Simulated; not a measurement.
Records of electronic-structure calculations.

```cif
data_cdf2
_symmetry_space_group_name_H-M 'P-3m1'
_symmetry_Int_Tables_number 164
_cell_length_a 3.4542
_cell_length_b 3.4542
_cell_length_c 3.9036
_cell_angle_alpha 90.000
_cell_angle_beta 90.000
_cell_angle_gamma 120.000
_cell_volume 40.34
loop_
_atom_site_label
_atom_site_type_symbol
_atom_site_symmetry_multiplicity
_atom_site_Wyckoff_symbol
_atom_site_fract_x
_atom_site_fract_y
_atom_site_fract_z
_atom_site_occupancy
Cd1 Cd 1 a 0.00000 0.00000 0.00000 1
F1 F 2 d 0.33333 0.66667 0.24674 1
_calc_subject 'CdF2 (model cell, started as CdI2 type): from the cell to its phonons'
_calc_method 'DFT LDA, scalar-relativistic, plane waves, PAW'
_calc_program 'unnamed code'
_calc_settings 'cutoff 420 eV, 10×10×8 k-mesh, 2×2×2 q-mesh, fixed occupations'
_calc_cost '1 run, 76 s in all on 4 threads of Arm Neoverse V2, shared host (the runs of this entry)'
_calc_notes 'The structure was built from a prototype and need not be the compound’s stable phase. The program’s warnings: phonon interpolation lacks quadrupole term and vibrations at or below zero. The program warns that the interpolation holds no quadrupole term, so branches close to Γ can be off in this crystal. The starting cell was built on a prototype and not taken from a measurement, so the phase need not exist. The q mesh stands for a supercell only 6.9 Å across, so branches between the solved wavevectors are rough. These are harmonic frequencies at zero temperature: anharmonic shifts, linewidths and thermal expansion are left out.'
_calc_space_group_within_0p01_a 'P-3m1'
_calc_volume_per_atom '13.4 Å³'
_calc_gap_on_the_k_mesh '2.80 eV'
_calc_highest_optical_mode_at_the_zone_centre_no_lo_to_term '322 cm⁻¹'
_calc_lowest_optical_zone_centre_mode '221 cm⁻¹'
_calc_lowest_mode_on_the_q_mesh_acoustic_modes_at_gamma_apart '-15.3 cm⁻¹'
_calc_highest_frequency_on_the_path_or_at_a_solved_wavevector '424 cm⁻¹'
_calc_imaginary_modes_on_the_2x2x2_q_mesh 'yes'
```

[Logs are printed without paths, hosts, clocks, repeated set-up lines and the standing remarks that a program may print on its own settings, such as how far it seeks lower states.]

[Hosts, paths, dates, database ids (printed as entryN), source tags and the programs' standing remarks are cut or masked in the printed files.]
